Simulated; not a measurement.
# Magnetic state of free-standing triangular Cr monolayer from several starts

Aim: find out whether free-standing triangular Cr monolayer carries moments, and which collinear order costs least.

Method: LDA; plane-wave spin-polarised DFT, collinear, PAW, relaxation of atoms; PAW set soft_1.

## (1) The starting structure

The cell holds 1 atom: 1 Cr. Its edges and angles: a = 2.714 Å, b = 2.714 Å, c = 14.000 Å, α = 90.0°, β = 90.0°, γ = 120.0°. model lattice. Vacuum lies along c.

## (2) Coarse relaxation

input.yaml

```yaml
crystal:
  lattice:
    - [2.714, 0.0, 0.0]
    - [-1.357, 2.350393, 0.0]
    - [0.0, 0.0, 14.0]
  atoms:
    - { symbol: Cr, position: [0.0, 0.0, 0.5], spin: 2.5 }
magnetization:
  spin_polarized: true
kpoints:
  mp_grid: { grid: [10, 10, 1] }
hamiltonian:
  xc: lda
  pseudopotentials: { kind: paw, paw: { folder: soft_1 }, xc_functional: pbe }
scf:
  occupations: { method: fermi_dirac, width: 0.1 }
  lower_state_search: "off"
relax:
  adjacent_minimum: "off"
  f_tol: 0.05
  max_steps: 40
```

On the command line:

```sh
$ dft run input.yaml --threads 4 --pin off --max-ram 8192MiB --backend cpu --events-out ev --progress --plain --runs-dir out
```

Numbers of over 12 decimals in the logs are rounded to 6 here.

The program printed:

```text
Engine: dft, aarch64-unknown-linux-gnu
Pseudopotentials: kind: paw
Pseudopotential: Cr, paw, valence charge 14, recommended cutoff 420 eV (normal), soft_1/Cr.paw
Functional definition: SPW92
  exchange = slater_x
  correlation = pw_c
Crystal: 1 atoms, lattice volume = 89.306 Å³
Basis set: ecut = 420 eV, 1781 PW (Γ)
Bands: 13, of which v1, the nominal top of the filled ones, is band 7 counted from 1 (6 counted from 0)
Symmetry: 24 space group operations
Space group: P6/mmm (ITA 191), of the structure as read, at distance tolerance 4.5e-5 Å
Magnetic group: BNS 191.233 (UNI 1463), of the structure as read, at distance tolerance 4.5e-5 Å
k-points: 14 of 100
Non-local potential: Cr, projectors of the file, l = 0: 3, l = 1: 2, l = 2: 3, l = 3: 1
PAW form: soft (Blöchl's): semilocal exchange-correlation on the pseudo side does not see the compensation charge
PAW frozen core: Cr, regenerated for the run's functional, and the local potential with it (the file was generated under x = pbe(κ = 0.804, μ = 0.219515), c = pbe(β = 0.066725))
PAW one-centre angular grid: Cr, 590 points (default); XC on 64 Gauss nodes
Initial density: superposition of atomic densities (neutral atoms: chi_scale 0, normalization atom)
Starting moments: Σ|m| = 2.5 μB on 1 of 1 site
Initial wavefunctions: pseudopotential atomic-orbital guess
Functional: x = slater, c = lda
SCF iter   1: F=—  HF=-3320.468745 eV  |F-HF|=—  |Δ(HF+E_count)|=         —  Δρ=8.06e-2 (↑8.06e-2 ↓1.83e-2)  dr2=5.90e0  dr2_m=1.37e0  M=1.812 μB ∫|m|=1.813 μB  β_m=0.30  ethr=3.10e-3  ⟨swp⟩=5.7  Hψ=2009  notcnv=0
preconditioner: auto → LDOS  [metal: Δε(μ)=0.011 eV  Ē_g=5.606 eV  σ=0.100 eV  W_gap=0.03  n_scr=8 (ndim 8)  ℏωp=9.6 eV  f_vac=0.658  D(μ)=4.09/eV (n_scr^D=42)]
spin=Collinear: LDOS preconditioning applied to the charge; magnetization (m = ρ↑ − ρ↓) channel mixes plain (no charge-response kernel on spin).
SCF iter   2: F=—  HF=-3319.668641 eV  |F-HF|=—  |Δ(HF+E_count)|=   8.00e-1  Δρ=2.94e-2 (↑2.94e-2 ↓1.23e-2)  dr2=9.60e-1  dr2_m=2.05e-1  M=2.268 μB ∫|m|=2.269 μB  β_m=0.30  ethr=3.10e-3  ⟨swp⟩=3.0  Hψ=969  notcnv=0
SCF iter   3: F=—  HF=-3319.549377 eV  |F-HF|=—  |Δ(HF+E_count)|=   1.19e-1  Δρ=1.04e-2 (↑1.04e-2 ↓9.73e-3)  dr2=9.65e-2  dr2_m=4.87e-2  M=2.589 μB ∫|m|=2.591 μB  β_m=1.00  ethr=3.10e-3  ⟨swp⟩=2.2  Hψ=565  notcnv=0
SCF iter   4: F=—  HF=-3319.637171 eV  |F-HF|=—  |Δ(HF+E_count)|=   8.78e-2  Δρ=1.03e-2 (↑1.03e-2 ↓8.37e-3)  dr2=1.00e-2  dr2_m=6.75e-2  M=2.939 μB ∫|m|=2.941 μB  β_m=1.00  ethr=6.89e-4  ⟨swp⟩=2.7  Hψ=796  notcnv=0
SCF iter   5: F=—  HF=-3319.650040 eV  |F-HF|=—  |Δ(HF+E_count)|=   1.29e-2  Δρ=1.02e-2 (↑1.02e-2 ↓6.84e-3)  dr2=1.79e-2  dr2_m=5.75e-2  M=3.236 μB ∫|m|=3.238 μB  β_m=1.00  ethr=7.17e-5  ⟨swp⟩=2.2  Hψ=569  notcnv=0
SCF iter   6: F=—  HF=-3319.670611 eV  |F-HF|=—  |Δ(HF+E_count)|=   2.06e-2  Δρ=9.26e-3 (↑9.26e-3 ↓6.11e-3)  dr2=1.68e-2  dr2_m=4.74e-2  M=3.506 μB ∫|m|=3.508 μB  β_m=1.00  ethr=7.17e-5  ⟨swp⟩=2.2  Hψ=583  notcnv=0
SCF iter   7: F=—  HF=-3319.695591 eV  |F-HF|=—  |Δ(HF+E_count)|=   2.50e-2  Δρ=5.42e-3 (↑3.49e-3 ↓5.42e-3)  dr2=4.60e-3  dr2_m=1.53e-2  M=3.705 μB ∫|m|=3.707 μB  β_m=1.00  ethr=7.17e-5  ⟨swp⟩=2.9  Hψ=719  notcnv=0
SCF iter   8: F=—  HF=-3319.732559 eV  |F-HF|=—  |Δ(HF+E_count)|=   3.70e-2  Δρ=5.41e-3 (↑3.17e-3 ↓5.41e-3)  dr2=6.20e-3  dr2_m=1.45e-2  M=3.868 μB ∫|m|=3.871 μB  β_m=1.00  ethr=3.29e-5  ⟨swp⟩=1.8  Hψ=513  notcnv=0
SCF iter   9: F=—  HF=-3319.762278 eV  |F-HF|=—  |Δ(HF+E_count)|=   2.97e-2  Δρ=7.48e-3 (↑7.48e-3 ↓3.46e-3)  dr2=1.59e-2  dr2_m=2.40e-2  M=4.008 μB ∫|m|=4.011 μB  β_m=1.00  ethr=3.29e-5  ⟨swp⟩=2.5  Hψ=696  notcnv=0
SCF iter  10: F=—  HF=-3319.777438 eV  |F-HF|=—  |Δ(HF+E_count)|=   1.52e-2  Δρ=2.54e-3 (↑2.54e-3 ↓1.04e-3)  dr2=3.32e-3  dr2_m=2.18e-3  M=4.064 μB ∫|m|=4.066 μB  β_m=1.00  ethr=3.29e-5  ⟨swp⟩=2.7  Hψ=617  notcnv=0
[...]
spin-set hold released at iteration 11 (site moments contracting): the magnetisation degrees of freedom join the quasi-Newton model from the next iteration; the mixer history was flushed
[...]
SCF iter  19: F=-3319.828717 eV  HF=-3319.828717 eV  |F-HF|=8.46e-11  |Δ(HF+E_count)|=  4.81e-10  Δρ=2.75e-7 (↑2.75e-7 ↓8.22e-8)  dr2=8.61e-11  dr2_m=8.57e-12  M=4.137 μB ∫|m|=4.140 μB  β_m=0.74  ethr=1.47e-12  ⟨swp⟩=3.0  Hψ=723  notcnv=0
iter 20 did not close the SCF: its close was put off for the readings that it lacked (scf_convergence_deferred on its scf_iter line)
SCF iter  20: F=-3319.828717 eV  HF=-3319.828717 eV  |F-HF|=7.28e-12  |Δ(HF+E_count)|=  6.46e-11  Δρ=1.79e-7 (↑1.79e-7 ↓4.68e-8)  dr2=1.58e-11  dr2_m=9.35e-12  M=4.137 μB ∫|m|=4.140 μB  β_m=0.75  ethr=1.00e-12  ⟨swp⟩=1.0  Hψ=1011  notcnv=0
iter 21 did not close the SCF: its close was put off for the readings that it lacked (scf_convergence_deferred on its scf_iter line)
SCF iter  21: F=-3319.828717 eV  HF=-3319.828717 eV  |F-HF|=6.82e-12  |Δ(HF+E_count)|=  1.64e-11  Δρ=7.06e-8 (↑7.06e-8 ↓2.34e-8)  dr2=2.07e-12  dr2_m=1.55e-12  M=4.137 μB ∫|m|=4.140 μB  β_m=0.82  ethr=1.00e-12  ⟨swp⟩=1.0  Hψ=840  notcnv=0
iter 22 did not close the SCF: its close was put off for the readings that it lacked (scf_convergence_deferred on its scf_iter line)
SCF iter  22: F=-3319.828717 eV  HF=-3319.828717 eV  |F-HF|=1.82e-12  |Δ(HF+E_count)|=  1.82e-12  Δρ=7.94e-9 (↑7.94e-9 ↓3.38e-9)  dr2=2.50e-14  dr2_m=2.41e-14  M=4.137 μB ∫|m|=4.140 μB  β_m=0.84  ethr=1.00e-12  ⟨swp⟩=1.0  Hψ=840  notcnv=0
iter 23 did not close the SCF: its close was put off for the readings that it lacked (scf_convergence_deferred on its scf_iter line)
SCF iter  23: F=-3319.828717 eV  HF=-3319.828717 eV  |F-HF|=3.18e-12  |Δ(HF+E_count)|=  4.55e-13  Δρ=1.32e-9 (↑1.32e-9 ↓7.73e-10)  dr2=4.79e-16  dr2_m=8.64e-16  M=4.137 μB ∫|m|=4.140 μB  β_m=0.92  ethr=1.00e-12  ⟨swp⟩=1.0  Hψ=840  notcnv=0
SCF iter  24: F=-3319.828717 eV  HF=-3319.828717 eV  |F-HF|=2.27e-12  |Δ(HF+E_count)|=  3.18e-12  Δρ=3.01e-10 (↑3.01e-10 ↓9.01e-11)  dr2=4.78e-17  dr2_m=2.20e-17  M=4.137 μB ∫|m|=4.140 μB  ethr=1.00e-12  ⟨swp⟩=1.0  Hψ=840  notcnv=0
SCF 1 converged in 24 iterations: F = -3319.828717 eV  dr2 = 4.78e-17
[...]
relax step   1: F+E_penalty+E_count = -3319.82871732 eV  Δ(F+E_penalty+E_count) = +0.000e0 eV  max|allowed force component| = 0.000e0 eV/Å  Δτ_max = 0.0000 Å  (24 SCF iters, accepted)
SCF converged after 24 iterations
Magnetization: 4.1371 μB (9.0685 up, 4.9315 down)
Absolute magnetization: 4.1397 μB (∫|ρ↑−ρ↓|, with the PAW one-centre terms)
Spin contamination: 0.0035 ħ² per cell (⟨S²⟩ above its minimum at these occupations)
Per-site moments (μB) at R_I (Å): [(3.425427, 1.119525)]
Free energy (F): -3319.828717 eV
Harris-Foulkes:  -3319.828717 eV  (|F-HF|=2.27e-12)
Internal energy: -3319.774377 eV  (E = F + TS)
E sigma→0 (E₀):  -3319.801547 eV
Entropy (-TS):   -0.054341 eV (-54.341 meV/atom)
Fermi energy:    -1.147806 eV
--- Per-component energies (eV) ---
  E_band       = -416.967943
  E_kinetic    = 299.066864
  E_local      = -6541.161624  (includes V_loc(G=0)·N_el)
  E_nonlocal   = 54.787506
  E_hartree    = 3095.851006
  E_xc         = -110.983305
  E_vxc        = -141.920573  (∫ρ·V_xc dr)
  E_paw        = -1170.177386  (= ΣΔE_a)
  E_vpaw       = -279.442990  (= ΣTr[D̂ρ^β])
  E_aug_tail   = 0.000863  (compensation charges beyond the density's cutoff)
  E_ewald      = 1052.476575
  E_core_change = 0.365125  (= ΣΔE_core)
  E_smearing   = -0.054341  (= −TS)
  E_closure    = 0.000000  (closes the sum)
  Σ components = -3319.828717   (vs F -3319.828717, Δ=0.00e0)
--- Forces (eV/Å), atoms counted from 1 ---
  atom   1  Cr     0.00000000    -0.00000000     0.00000000
  max |Σ_I F_I| component: 1.05e-30 eV/Å
--- Relaxed structure (1 steps of the walk, 1 accepted, 0 SCFs on fresh bases) ---
  F+E_penalty+E_count = -3319.82871732 eV   max|allowed force component| = 0.000e0 eV/Å
  atoms:
    - { symbol: Cr, position: [0.0, 0.0, 0.5] }
```

Elapsed: 1.6 s, on 4 threads of Arm Neoverse V2, shared host; peak memory 0.29 GiB.

The forces vanish from the start, and no atom moves.

## (3) Relaxation

input.yaml, the sections that differ from step 2:

```yaml
crystal:
  lattice:
    - [2.71400003, 0.0, 0.0]
    - [-1.35700002, 2.35039297, 0.0]
    - [0.0, 0.0, 14.0]
  atoms:
    - { symbol: Cr, position: [0.0, 0.0, 0.5], spin: 2.5 }
kpoints:
  mp_grid: { grid: [14, 14, 1] }
relax:
  adjacent_minimum: "off"
  f_tol: 0.01
  max_steps: 60
# magnetization, hamiltonian, scf: as in step 2
```

The program printed:

```text
[...]
Crystal: 1 atoms, lattice volume = 89.306 Å³
Basis set: ecut = 420 eV, 1781 PW (Γ)
Bands: 13, of which v1, the nominal top of the filled ones, is band 7 counted from 1 (6 counted from 0)
Symmetry: 24 space group operations
[...]
k-points: 24 of 196
[...]
Starting moments: Σ|m| = 2.5 μB on 1 of 1 site
[...]
SCF iter   1: F=—  HF=-3320.467203 eV  |F-HF|=—  |Δ(HF+E_count)|=         —  Δρ=8.03e-2 (↑8.03e-2 ↓1.82e-2)  dr2=5.76e0  dr2_m=1.38e0  M=1.788 μB ∫|m|=1.789 μB  β_m=0.30  ethr=3.10e-3  ⟨swp⟩=5.7  Hψ=3418  notcnv=0
[...]
SCF iter  15: F=—  HF=-3319.855419 eV  |F-HF|=—  |Δ(HF+E_count)|=   6.14e-2  Δρ=6.53e-3 (↑5.44e-3 ↓6.53e-3)  dr2=1.12e-1  dr2_m=9.15e-4  M=4.237 μB ∫|m|=4.240 μB  β_m=0.30  ethr=4.19e-5  ⟨swp⟩=2.0  Hψ=1288  notcnv=0
[...]
spin-set hold released at iteration 15 (site moments' squared step at or under half its running peak, from the soft ceiling on): the magnetisation degrees of freedom join the quasi-Newton model from the next iteration; the mixer history was flushed
SCF iter  16: F=—  HF=-3319.833452 eV  |F-HF|=—  |Δ(HF+E_count)|=   2.20e-2  Δρ=4.85e-3 (↑3.02e-3 ↓4.85e-3)  dr2=8.61e-3  dr2_m=1.11e-2  M=4.191 μB ∫|m|=4.193 μB  β_m=0.36  ethr=4.19e-5  ⟨swp⟩=2.0  Hψ=1337  notcnv=0
[...]
SCF iter  23: F=-3319.836694 eV  HF=-3319.836694 eV  |F-HF|=2.14e-11  |Δ(HF+E_count)|=  2.51e-10  Δρ=2.62e-7 (↑2.62e-7 ↓1.10e-7)  dr2=3.34e-11  dr2_m=2.10e-11  M=4.142 μB ∫|m|=4.145 μB  ethr=1.00e-12  ⟨swp⟩=1.0  Hψ=1784  notcnv=0
SCF 1 converged in 23 iterations: F = -3319.836694 eV  dr2 = 3.34e-11
[...]
relax step   1: F+E_penalty+E_count = -3319.83669417 eV  Δ(F+E_penalty+E_count) = +0.000e0 eV  max|allowed force component| = 0.000e0 eV/Å  Δτ_max = 0.0000 Å  (23 SCF iters, accepted)
SCF converged after 23 iterations
Magnetization: 4.1420 μB (9.0710 up, 4.9290 down)
Absolute magnetization: 4.1447 μB (∫|ρ↑−ρ↓|)
[...]
Per-site moments (μB) at R_I (Å): [(3.435460, 1.119525)]
Free energy (F): -3319.836694 eV
[...]
Internal energy: -3319.790176 eV  (E = F + TS)
E sigma→0 (E₀):  -3319.813435 eV
Entropy (-TS):   -0.046518 eV (-46.518 meV/atom)
Fermi energy:    -1.109391 eV
[...]
--- Relaxed structure (1 steps of the walk, 1 accepted, 0 SCFs on fresh bases) ---
  F+E_penalty+E_count = -3319.83669417 eV   max|allowed force component| = 0.000e0 eV/Å
  atoms:
    - { symbol: Cr, position: [0.0, 0.0, 0.5] }
```

It took 1.9 s on 4 threads; peak memory 0.32 GiB; 6.2 s of CPU time.

The forces vanish from the start, and no atom moves.

## (4) Start 1: ferro +

The first start has every moment pointing the same way.

Changes to input.yaml since step 3:

```diff
@@ -17,5 +17,6 @@
   lower_state_search: "off"
-relax:
-  adjacent_minimum: "off"
-  f_tol: 0.01
-  max_steps: 60
+checkpoint:
+  write: ground.run
+  compress: false
+  write_wavefunctions: false
+  write_every: 100000
```

The program printed:

```text
[...]
Crystal: 1 atoms, lattice volume = 89.306 Å³
Basis set: ecut = 420 eV, 1781 PW (Γ)
Bands: 13, of which v1, the nominal top of the filled ones, is band 7 counted from 1 (6 counted from 0)
Symmetry: 24 space group operations
[...]
k-points: 24 of 196
[...]
Starting moments: Σ|m| = 2.5 μB on 1 of 1 site
[...]
SCF iter   1: F=—  HF=-3320.467203 eV  |F-HF|=—  |Δ(HF+E_count)|=         —  Δρ=8.03e-2 (↑8.03e-2 ↓1.82e-2)  dr2=5.76e0  dr2_m=1.38e0  M=1.788 μB ∫|m|=1.789 μB  β_m=0.30  ethr=3.10e-3  ⟨swp⟩=5.7  Hψ=3418  notcnv=0
[...]
SCF iter  23: F=-3319.836694 eV  HF=-3319.836694 eV  |F-HF|=2.18e-11  |Δ(HF+E_count)|=  2.58e-10  Δρ=2.54e-7 (↑2.54e-7 ↓1.09e-7)  dr2=3.12e-11  dr2_m=2.01e-11  M=4.142 μB ∫|m|=4.145 μB  ethr=1.00e-12  ⟨swp⟩=1.0  Hψ=1815  notcnv=0
SCF 1 converged in 23 iterations: F = -3319.836694 eV  dr2 = 3.12e-11
[...]
SCF converged after 23 iterations
an eigenvalue changed by more than its tolerance at an iteration that met the thresholds in force, so the SCF went on 1 time: the last check found none over its tolerance
Magnetization: 4.1420 μB (9.0710 up, 4.9290 down)
Absolute magnetization: 4.1447 μB (∫|ρ↑−ρ↓|, with the PAW one-centre terms)
[...]
Per-site moments (μB) at R_I (Å): [(3.435460, 1.119525)]
Free energy (F): -3319.836694 eV
[...]
Internal energy: -3319.790176 eV  (E = F + TS)
E sigma→0 (E₀):  -3319.813435 eV
Entropy (-TS):   -0.046518 eV (-46.518 meV/atom)
Fermi energy:    -1.109391 eV
[...]
```

Run time: 1.9 s. Hardware: 4 threads; peak memory 0.31 GiB; 6.2 s of CPU time.

In the SCF lines HF is the Harris–Foulkes energy and dr2 the Hartree energy of the density residual, in eV; the loop may stop once dr2 is under the threshold and the program's other checks hold. Hψ counts applications of the Hamiltonian.

Site moment by atom:

```
atom  site moment (μB)
 Cr1              3.44
```

The run ends ferromagnetic, with moments up to 3.44 μB.

## (5) Start 2: antiferro q=(0,1/2,0) +−

Wavevectors q are in fractions of the reciprocal vectors of the first cell as typed.

Now an order with opposed moments, at the same cutoff and smearing.

The cell is doubled to 2 atoms to hold this order.

input.yaml, the sections that differ from step 4:

```yaml
crystal:
  lattice:
    - [2.71400003, 0.0, 0.0]
    - [-2.71400004, 4.70078594, 0.0]
    - [0.0, 0.0, 14.0]
  atoms:
    - { symbol: Cr, position: [0.0, 0.0, 0.5], spin: 2.5 }
    - { symbol: Cr, position: [0.0, 0.5, 0.5], spin: -2.5 }
kpoints:
  mp_grid: { grid: [14, 7, 1] }
# magnetization, hamiltonian, scf, checkpoint: as in step 4
```

The program printed:

```text
[...]
Crystal: 2 atoms, lattice volume = 178.611 Å³
Basis set: ecut = 420 eV, 3513 PW (Γ)
Bands: 21, of which v1, the nominal top of the filled ones, is band 14 counted from 1 (13 counted from 0)
Symmetry: 8 space group operations
[...]
k-points: 32 of 98
[...]
Starting moments: Σ|m| = 5 μB on 2 of 2 sites
Starting magnetic order: antiferromagnet; a translation exchanges its spin sublattices: spin-degenerate at every k-point
[...]
SCF iter   1: F=—  HF=-6641.648571 eV  |F-HF|=—  |Δ(HF+E_count)|=         —  Δρ=4.73e-2 (↑4.73e-2 ↓4.73e-2)  dr2=1.03e1  dr2_m=1.15e0  M=0.000 μB ∫|m|=4.469 μB  β_m=0.30  ethr=3.10e-3  ⟨swp⟩=6.9  Hψ=3271  notcnv=0
[...]
SCF iter  14: F=-6640.459946 eV  HF=-6640.459946 eV  |F-HF|=3.64e-12  |Δ(HF+E_count)|=   4.35e-8  Δρ=4.64e-8 (↑4.64e-8 ↓4.62e-8)  dr2=7.27e-12  dr2_m=1.44e-12  M=0.000 μB ∫|m|=7.863 μB  ethr=1.37e-12  ⟨swp⟩=1.0  Hψ=1661  notcnv=0
SCF 1 converged in 14 iterations: F = -6640.459946 eV  dr2 = 7.27e-12
[...]
SCF converged after 14 iterations
[...]
Magnetization: 0.0000 μB (14.0000 up, 14.0000 down)
Absolute magnetization: 7.8634 μB (∫|ρ↑−ρ↓|, with the PAW one-centre terms)
[...]
Per-site moments (μB) at R_I (Å): [(3.473248, 1.119525), (-3.473248, 1.119525)]
Free energy (F): -6640.459946 eV
[...]
Internal energy: -6640.397224 eV  (E = F + TS)
E sigma→0 (E₀):  -6640.428585 eV
Entropy (-TS):   -0.062723 eV (-31.361 meV/atom)
Fermi energy:    -1.410020 eV
[...]
```

The job ended after 2.3 s (4 threads; peak memory 0.51 GiB).

Site moment by atom:

```
atom  site moment (μB)
 Cr1              3.47
 Cr2             -3.47
```

The run ends antiferromagnetic, with moments up to 3.47 μB, 393 meV an atom below the first run in free energy.

## (6) Ranking

Lowest of the starts tried; no proof of the ground state. Ranking, by row:

```
             typed order        final state  order kept  energy over the lowest (meV an atom)  energy (meV a magnetic atom)  largest moment (μB)  net moment (μB a cell)  atoms
antiferro q=(0,1/2,0) +-  antiferromagnetic         yes                                     0                             0                3.473                       0      2
                 ferro +      ferromagnetic         yes                                 393.3                         393.3                3.435                   4.142      1
```

## (7) What came out

```yaml
lowest_state_found: antiferromagnetic (typed antiferro q=(0,1/2,0) +−)
largest_site_moment_in_that_state: 3.47 μB
net_moment_a_cell_in_that_state: 0 μB
next_state: ferromagnetic, 393 meV a magnetic atom higher
```

**Reading.** Of the runs that finished, the antiferromagnetic state from the start «antiferro q=(0,1/2,0) +−» lies lowest, with moments up to 3.47 μB, 393 meV a magnetic atom below the next, a ferromagnetic state. The moments on Cr change by no more than 2 % between the orders, so they keep their size. A coupling run on the lowest state with moments reads a negative rotation (-130 meV a cell at q = (0.33, -0.33, 0.00) of its cell, a point of a coarse mesh), so another order, collinear or not, may lie lower; for orders in the ranking the self-consistent energies outweigh this reading.

**Limits.** Only free energies at a smearing of 0.1 eV are compared; with states at the Fermi level the differences shift at zero width. Only 2 distinct end states were reached, which is no proof of the ground state: further patterns and wavevectors are not in the ranking. The program's own search for lower states was off in the run that this rests on.

[Logs and program files are shortened in this print: banners, set-up blocks, solver, clock and traceback lines can be left out without a mark of their own.]

[Logs are printed without paths, hosts, clocks, repeated set-up lines and the standing remarks that a program may print on its own settings, such as how far it seeks lower states.]

[Hosts, paths, dates, database ids (printed as entryN), source tags and the programs' standing remarks are cut or masked in the printed files.]

[Where a cell is said to come from a database of computed structures, the database is the Materials Project.]
